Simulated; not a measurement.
# Offsets and T(E) for NaMgF3/KMgF3, part 2 of 6

Aim: the band alignment of NaMgF3/KMgF3 and what a thin layer of the second crystal passes. The lead is NaMgF3 perovskite(001) and the layer set into it KMgF3 perovskite(001), on a common net of side 3.93 Å (+0.0 % and -3.0 % against typed lattice constants near PBE's). Layer spacings come from each crystal relaxed along the normal on that net, and the joins take the mean spacing. The first steps treat the bulk crystals alone. r2SCAN has lattice constants of its own, so the true strain differs.

r2SCAN DFT, plane waves, PAW files (the session's first sound run).

So far. Step 3 (The bulk crystal and its band edges, strain 0, crystal …): The searched edges give 6.98 eV, as on the mesh.

The structure was built from a prototype and need not be the compound's stable phase.

### 4. Relaxing along the normal, strain -0.0296, crystal KMgF3 perovskite(001)

System of this step: KMgF3. The structure is tetragonal, space group P4/mmm (No. 123). The conventional cell has a = 3.930 Å, b = 3.930 Å, c = 4.134 Å, α = 90.00°, β = 90.00°, γ = 90.00°. Nearest to F lie 2 Mg at 2.07 Å and 4 K at 2.78 Å. K has 12 F at 2.78 to 2.85 Å nearest. F has 2 Mg at 1.97 Å and 4 K at 2.85 Å nearest. Nearest to Mg lie 6 F at 1.97 to 2.07 Å. Farther neighbours and most contacts between anions are not listed.

The crystal is held to the common net and relaxed along the normal.

input.yaml reads:

```yaml
crystal:
  lattice:
    - [3.93, 0.0, 0.0]
    - [0.0, 3.93, 0.0]
    - [0.0, 0.0, 4.134]
  atoms:
    - { symbol: F, position: [0.5, 0.5, 0.0] }
    - { symbol: K, position: [0.0, 0.0, 0.0] }
    - { symbol: F, position: [0.5, 0.0, 0.5] }
    - { symbol: F, position: [0.0, 0.5, 0.5] }
    - { symbol: Mg, position: [0.5, 0.5, 0.5] }
kpoints:
  mp_grid: { grid: [6, 6, 6] }
scf:
  occupations: { method: fixed }
  max_iter: 120
hamiltonian:
  xc: r2scan
output: {}
relax:
  f_tol: 0.01
  max_steps: 40
  cell: { fix: [a, b, angles] }
```

On the command line:

```console
$ dft run input.yaml --threads 4 --pin off --max-ram 20480MiB --backend cpu --events-out ev --progress --plain --runs-dir out
```

Numbers of over 12 decimals in the logs are rounded to 6 here.

The log of the run:

```text
[...]
Crystal: 5 atoms, lattice volume = 63.849 Å³
Basis set: ecut = 500 eV, 1615 PW (Γ), exchange–correlation on 120×120×128 points (64 copies of the dense FFT grid, shifted against one another)
Bands: 25, of which v1, the nominal top of the filled ones, is band 20 counted from 1 (19 counted from 0)
Symmetry: 16 space group operations
[...]
k-points: 40 of 216
[...]
SCF iter   1: F=—  HF=-5907.204580 eV  |F-HF|=—  |Δ(HF+E_count)|=         —  Δρ=7.97e-3  dr2=3.02e-2  dr2_τ=9.77e-2  ethr=1.77e-3  ⟨swp⟩=4.5  Hψ=4268  notcnv=0  defer=62
[...]
SCF iter   7: F=-5907.303979 eV  HF=-5907.303979 eV  |F-HF|=4.74e-9  |Δ(HF+E_count)|=   3.90e-8  Δρ=7.61e-6  dr2=2.04e-8  dr2_τ=4.20e-9  ethr=2.50e-10  ⟨swp⟩=4.0  Hψ=3315  notcnv=0
SCF 1 converged in 7 iterations: F = -5907.303979 eV  dr2 = 2.04e-8
[...]
relax step   1: F+E_penalty+E_count = -5907.30397884 eV  Δ(F+E_penalty+E_count) = +0.000e0 eV  max|allowed force component| = 3.558e-29 eV/Å  Δτ_max = 0.0000 Å  P = -0.615 GPa  Ω = 63.849 Å³  fix = [a, b, alpha, beta, gamma]  reactions: a +0.986, b +0.986 GPa  (7 SCF iters, dr2 threshold 1.00e-7 eV, accepted)
Crystal: 5 atoms, lattice volume = 63.231 Å³
[...]
SCF iter   5: F=-5907.317056 eV  HF=-5907.317056 eV  |F-HF|=1.21e-7  |Δ(HF+E_count)|=   5.32e-7  Δρ=2.54e-5  dr2=2.13e-7  dr2_τ=2.49e-8  ethr=1.25e-9  ⟨swp⟩=4.0  Hψ=3355  notcnv=0
SCF 2 converged in 5 iterations: F = -5907.317056 eV  dr2 = 2.13e-7
relax step   2: F+E_penalty+E_count = -5907.31705592 eV  Δ(F+E_penalty+E_count) = -1.308e-2 eV  max|allowed force component| = 3.542e-29 eV/Å  Δτ_max = 0.0000 Å  P = +0.016 GPa  Ω = 63.231 Å³  energy of the carried Pulay correction = +4.226e-4 eV  fix = [a, b, alpha, beta, gamma]  reactions: a +1.386, b +1.386 GPa  (5 SCF iters, dr2 threshold 5.00e-7 eV, accepted)
Crystal: 5 atoms, lattice volume = 61.694 Å³
Basis set: ecut = 500 eV, 1559 PW (Γ), exchange–correlation on 120×120×128 points (64 copies of the dense FFT grid, shifted against one another)
[...]
SCF iter   6: F=-5907.329145 eV  HF=-5907.329145 eV  |F-HF|=4.24e-10  |Δ(HF+E_count)|=   4.67e-7  Δρ=8.50e-6  dr2=3.34e-8  dr2_τ=3.42e-9  ethr=1.25e-9  ⟨swp⟩=2.8  Hψ=3664  notcnv=0
SCF 3 converged in 6 iterations: F = -5907.329145 eV  dr2 = 3.34e-8
relax step   3: F+E_penalty+E_count = -5907.32914513 eV  Δ(F+E_penalty+E_count) = -1.209e-2 eV  max|allowed force component| = 3.416e-29 eV/Å  Δτ_max = 0.0000 Å  P = +1.843 GPa  Ω = 61.694 Å³  energy of the carried Pulay correction = +1.506e-3 eV  fix = [a, b, alpha, beta, gamma]  reactions: a +2.475, b +2.475 GPa  (6 SCF iters, dr2 threshold 5.00e-7 eV, accepted)
[...]
relax step   4: F+E_penalty+E_count = -5907.32937900 eV  Δ(F+E_penalty+E_count) = -2.339e-4 eV  max|allowed force component| = 3.029e-29 eV/Å  Δτ_max = 0.0000 Å  P = +1.495 GPa  Ω = 61.963 Å³  energy of the carried Pulay correction = +1.313e-3 eV  fix = [a, b, alpha, beta, gamma]  reactions: a +2.275, b +2.275 GPa  (4 SCF iters, dr2 threshold 5.00e-7 eV, accepted)
[...]
relax step   5: F+E_penalty+E_count = -5907.32940412 eV  Δ(F+E_penalty+E_count) = -2.512e-5 eV  max|allowed force component| = 3.226e-29 eV/Å  Δτ_max = 0.0000 Å  P = +1.528 GPa  Ω = 61.936 Å³  energy of the carried Pulay correction = +1.332e-3 eV  fix = [a, b, alpha, beta, gamma]  reactions: a +2.293, b +2.293 GPa  (4 SCF iters, dr2 threshold 1.04e-8 eV, accepted)
Basis set: ecut = 500 eV, 1567 PW (Γ), exchange–correlation on 120×120×120 points (64 copies of the dense FFT grid, shifted against one another)
[...]
SCF iter   5: F=-5907.327813 eV  HF=-5907.327813 eV  |F-HF|=1.00e-11  |Δ(HF+E_count)|=   1.16e-9  Δρ=3.96e-7  dr2=4.87e-11  dr2_τ=1.23e-11  ethr=1.00e-12  ⟨swp⟩=3.0  Hψ=4303  notcnv=0
SCF 6 converged in 5 iterations: F = -5907.327813 eV  dr2 = 4.87e-11
relax step   6: F+E_penalty+E_count = -5907.32781313 eV  Δ(F+E_penalty+E_count) = +1.591e-3 eV  max|allowed force component| = 3.605e-29 eV/Å  Δτ_max = 0.0000 Å  P = +1.549 GPa  Ω = 61.936 Å³  fix = [a, b, alpha, beta, gamma]  reactions: a +2.306, b +2.306 GPa  stress off target by 3.36e-2 GPa on what of the cell is left free  SCF on the basis re-selected at this cell (its energy is not comparable with the rows above)  (5 SCF iters)
[...]
SCF converged after 5 iterations
Free energy (F): -5907.327813 eV
[...]
Internal energy: -5907.327813 eV  (E = F + TS)
E sigma→0 (E₀):  -5907.327813 eV
Fermi energy:    2.452197 eV
[...]
--- Stress (GPa, compression-positive) ---
        2.306223       0.000000       0.000000
        0.000000       2.306223       0.000000
        0.000000       0.000000       0.033596
  P = ⅓ Tr σ = 1.5487 GPa (15.487 kbar)
--- Relaxed structure (5 steps of the walk, 5 accepted, 1 SCFs on fresh bases) ---
[...]
cell:  # Å, volume = 61.9360 Å³
    - [3.93, 0.0, 0.0]
    - [0.0, 3.93, 0.0]
    - [0.0, 0.0, 4.010125]
  atoms:
    - { symbol: F, position: [0.5, 0.5, 0.0] }
    - { symbol: K, position: [0, 0, 0.0] }
    - { symbol: F, position: [0.5, 0, 0.5] }
    - { symbol: F, position: [0, 0.5, 0.5] }
    - { symbol: Mg, position: [0.5, 0.5, 0.5] }
```

It took 12 s on 4 threads of Arm Neoverse V1, shared host; peak memory 0.52 GiB.

Step by step:

| step | energy less that of the first step (eV) | largest force component (eV/Å) | pressure (GPa) | volume (Å³) |
| --- | --- | --- | --- | --- |
| 1 | 0.0000 | 0.0000 | -0.62 | 63.85 |
| 2 | -0.0131 | 0.0000 | 0.02 | 63.23 |
| 3 | -0.0252 | 0.0000 | 1.84 | 61.69 |
| 4 | -0.0254 | 0.0000 | 1.50 | 61.96 |
| 5 | -0.0254 | 0.0000 | 1.53 | 61.94 |
| 6* | -0.0238 | 0.0000 | 1.55 | 61.94 |

Relaxation steps marked * repeat the geometry before them on a plane-wave basis chosen anew for their cell, so energy and pressure can jump there.

The run keeps the 16 symmetry operations that it works with, so distortions that break them were not tested.

| conventional cell, symmetrised | before | after | change |
| --- | --- | --- | --- |
| a (Å) | 3.930 | 3.930 | +0.0 % |
| b (Å) | 3.930 | 3.930 | +0.0 % |
| c (Å) | 4.134 | 4.010 | -3.0 % |
| volume (Å³/atom) | 12.77 | 12.39 | -3.0 % |

Final coordinates:

```xyz
5
Lattice="3.9300 0.0000 0.0000 0.0000 3.9300 0.0000 0.0000 0.0000 4.0101" Properties=species:S:1:pos:R:3 pbc="T T T"
F     1.9650    1.9650    0.0000
K     0.0000    0.0000    0.0000
F     1.9650    0.0000    2.0051
F     0.0000    1.9650    2.0051
Mg    1.9650    1.9650    2.0051
```

Numbers from this step:

- free energy: -5907.3278 eV
- Fermi energy: 2.452 eV
- pressure: 1.549 GPa

The cell shrank by 3.0 % in volume.

### 5. Band edges, strain -0.0296, crystal KMgF3 perovskite(001)

The band edges of the next crystal.

input.yaml, as its differences from that of step 4:

```diff
@@ -4,3 +4,3 @@
     - [0.0, 3.93, 0.0]
-    - [0.0, 0.0, 4.134]
+    - [0.0, 0.0, 4.010124574]
   atoms:
@@ -13,2 +13,3 @@
   mp_grid: { grid: [6, 6, 6] }
+  band_path: { path: [VBM, CBM], npoints: 24 }
 scf:
@@ -18,6 +19,7 @@
   xc: r2scan
-output: {}
-relax:
-  f_tol: 0.01
-  max_steps: 40
-  cell: { fix: [a, b, angles] }
+output:
+  eigenvalues: true
+checkpoint:
+  write: KMgF3.run
+  compress: false
+  write_wavefunctions: false
```

The log of the run:

```text
[...]
Crystal: 5 atoms, lattice volume = 61.936 Å³
Basis set: ecut = 500 eV, 1567 PW (Γ), exchange–correlation on 120×120×120 points (64 copies of the dense FFT grid, shifted against one another)
Bands: 25, of which v1, the nominal top of the filled ones, is band 20 counted from 1 (19 counted from 0)
Symmetry: 16 space group operations
[...]
k-points: 40 of 216
[...]
SCF iter   1: F=—  HF=-5907.227002 eV  |F-HF|=—  |Δ(HF+E_count)|=         —  Δρ=8.04e-3  dr2=2.97e-2  dr2_τ=1.02e-1  ethr=1.77e-3  ⟨swp⟩=4.4  Hψ=4252  notcnv=0  defer=64
[...]
SCF iter   6: F=-5907.327813 eV  HF=-5907.327813 eV  |F-HF|=4.63e-8  |Δ(HF+E_count)|=   3.39e-7  Δρ=1.49e-5  dr2=6.89e-8  dr2_τ=1.85e-8  ethr=2.50e-10  ⟨swp⟩=8.4  Hψ=4989  notcnv=0
SCF 1 converged in 6 iterations: F = -5907.327813 eV  dr2 = 6.89e-8
[...]
SCF converged after 6 iterations
Free energy (F): -5907.327813 eV
[...]
Internal energy: -5907.327813 eV  (E = F + TS)
E sigma→0 (E₀):  -5907.327813 eV
Fermi energy:    2.452161 eV
[...]
--- Band table (eV; the first three rows and the last of 40) ---
  k-point 0: bands = [... 16 lower, 1.7997, 2.1270, 2.1274, 2.1274, 10.8849, 13.2814, 13.3820, 15.6130, ... 1 higher]
  k-point 1: bands = [... 16 lower, 1.7551, 1.8710, 2.0718, 2.0718, 11.3651, 13.5217, 13.6787, 15.7773, ... 1 higher]
  k-point 2: bands = [... 16 lower, 1.6676, 1.6676, 1.9587, 1.9587, 12.5378, 14.0308, 14.2394, 16.1176, ... 1 higher]
  k-point 39: bands = [... 16 lower, 1.3453, 2.4344, 2.4344, 2.4522, 13.9240, 13.9240, 13.9335, 17.3413, ... 1 higher]
```

The job ended after 6.5 s (4 threads; peak memory 0.46 GiB; 22 s of CPU time).

This step gave:

```
gap on the k-mesh   : 8.433 eV
gap on path         : 8.433 eV, by band count; negative where bands overlap
edge places on path : 0, 1.375 1/A along the path
```

Electronic bands along the path, in eV, zero at the Fermi level (highest filled level under fixed occupations); # counts the bands kept:

| point | #6 | #7 | #8 | #9 |
| --- | --- | --- | --- | --- |
| VBM | -1.11 | -0.02 | -0.02 | 0.00 |
| halfway | -1.25 | -0.37 | -0.36 | -0.35 |
| CBM | -0.65 | -0.33 | -0.32 | -0.32 |

The electronic bands as a text plot (rows in eV; labels by their first letter):

```
   -0.1 |*****************
   -0.2 |             **************                            *
   -0.4 |                      *********************************
   -0.6 |                                    ********************
   -0.7 |                                         ***************
   -0.9 |                                       ******
   -1.1 |********                       ********
   -1.2 |*****************        ******   **
   -1.4 |               ************    ***
   -1.6 |           ***********     ****
   -1.7 |*****************   *******
   -1.9 |           *********       ****
   -2.0 |                               ********
   -2.2 |                                    *******
   -2.4 |                                           *************
   -2.5 |                                           *************
   -2.7 |                                       ****
   -2.9 |                                  *****
   -3.0 |                             *****
   -3.2 |                         ****
   -3.3 |                    *****
   -3.5 |               *****
   -3.7 |           ****
   -3.8 |***********
         V                                                      C
```

The searched edges give 8.43 eV, as on the mesh.

(Part 2 of 6 ends here.)

[Logs are printed without paths, hosts, clocks, repeated set-up lines and the standing remarks that a program may print on its own settings, such as how far it seeks lower states.]

[Hosts, paths, dates, database ids (printed as entryN), source tags and the programs' standing remarks are cut or masked in the printed files.]
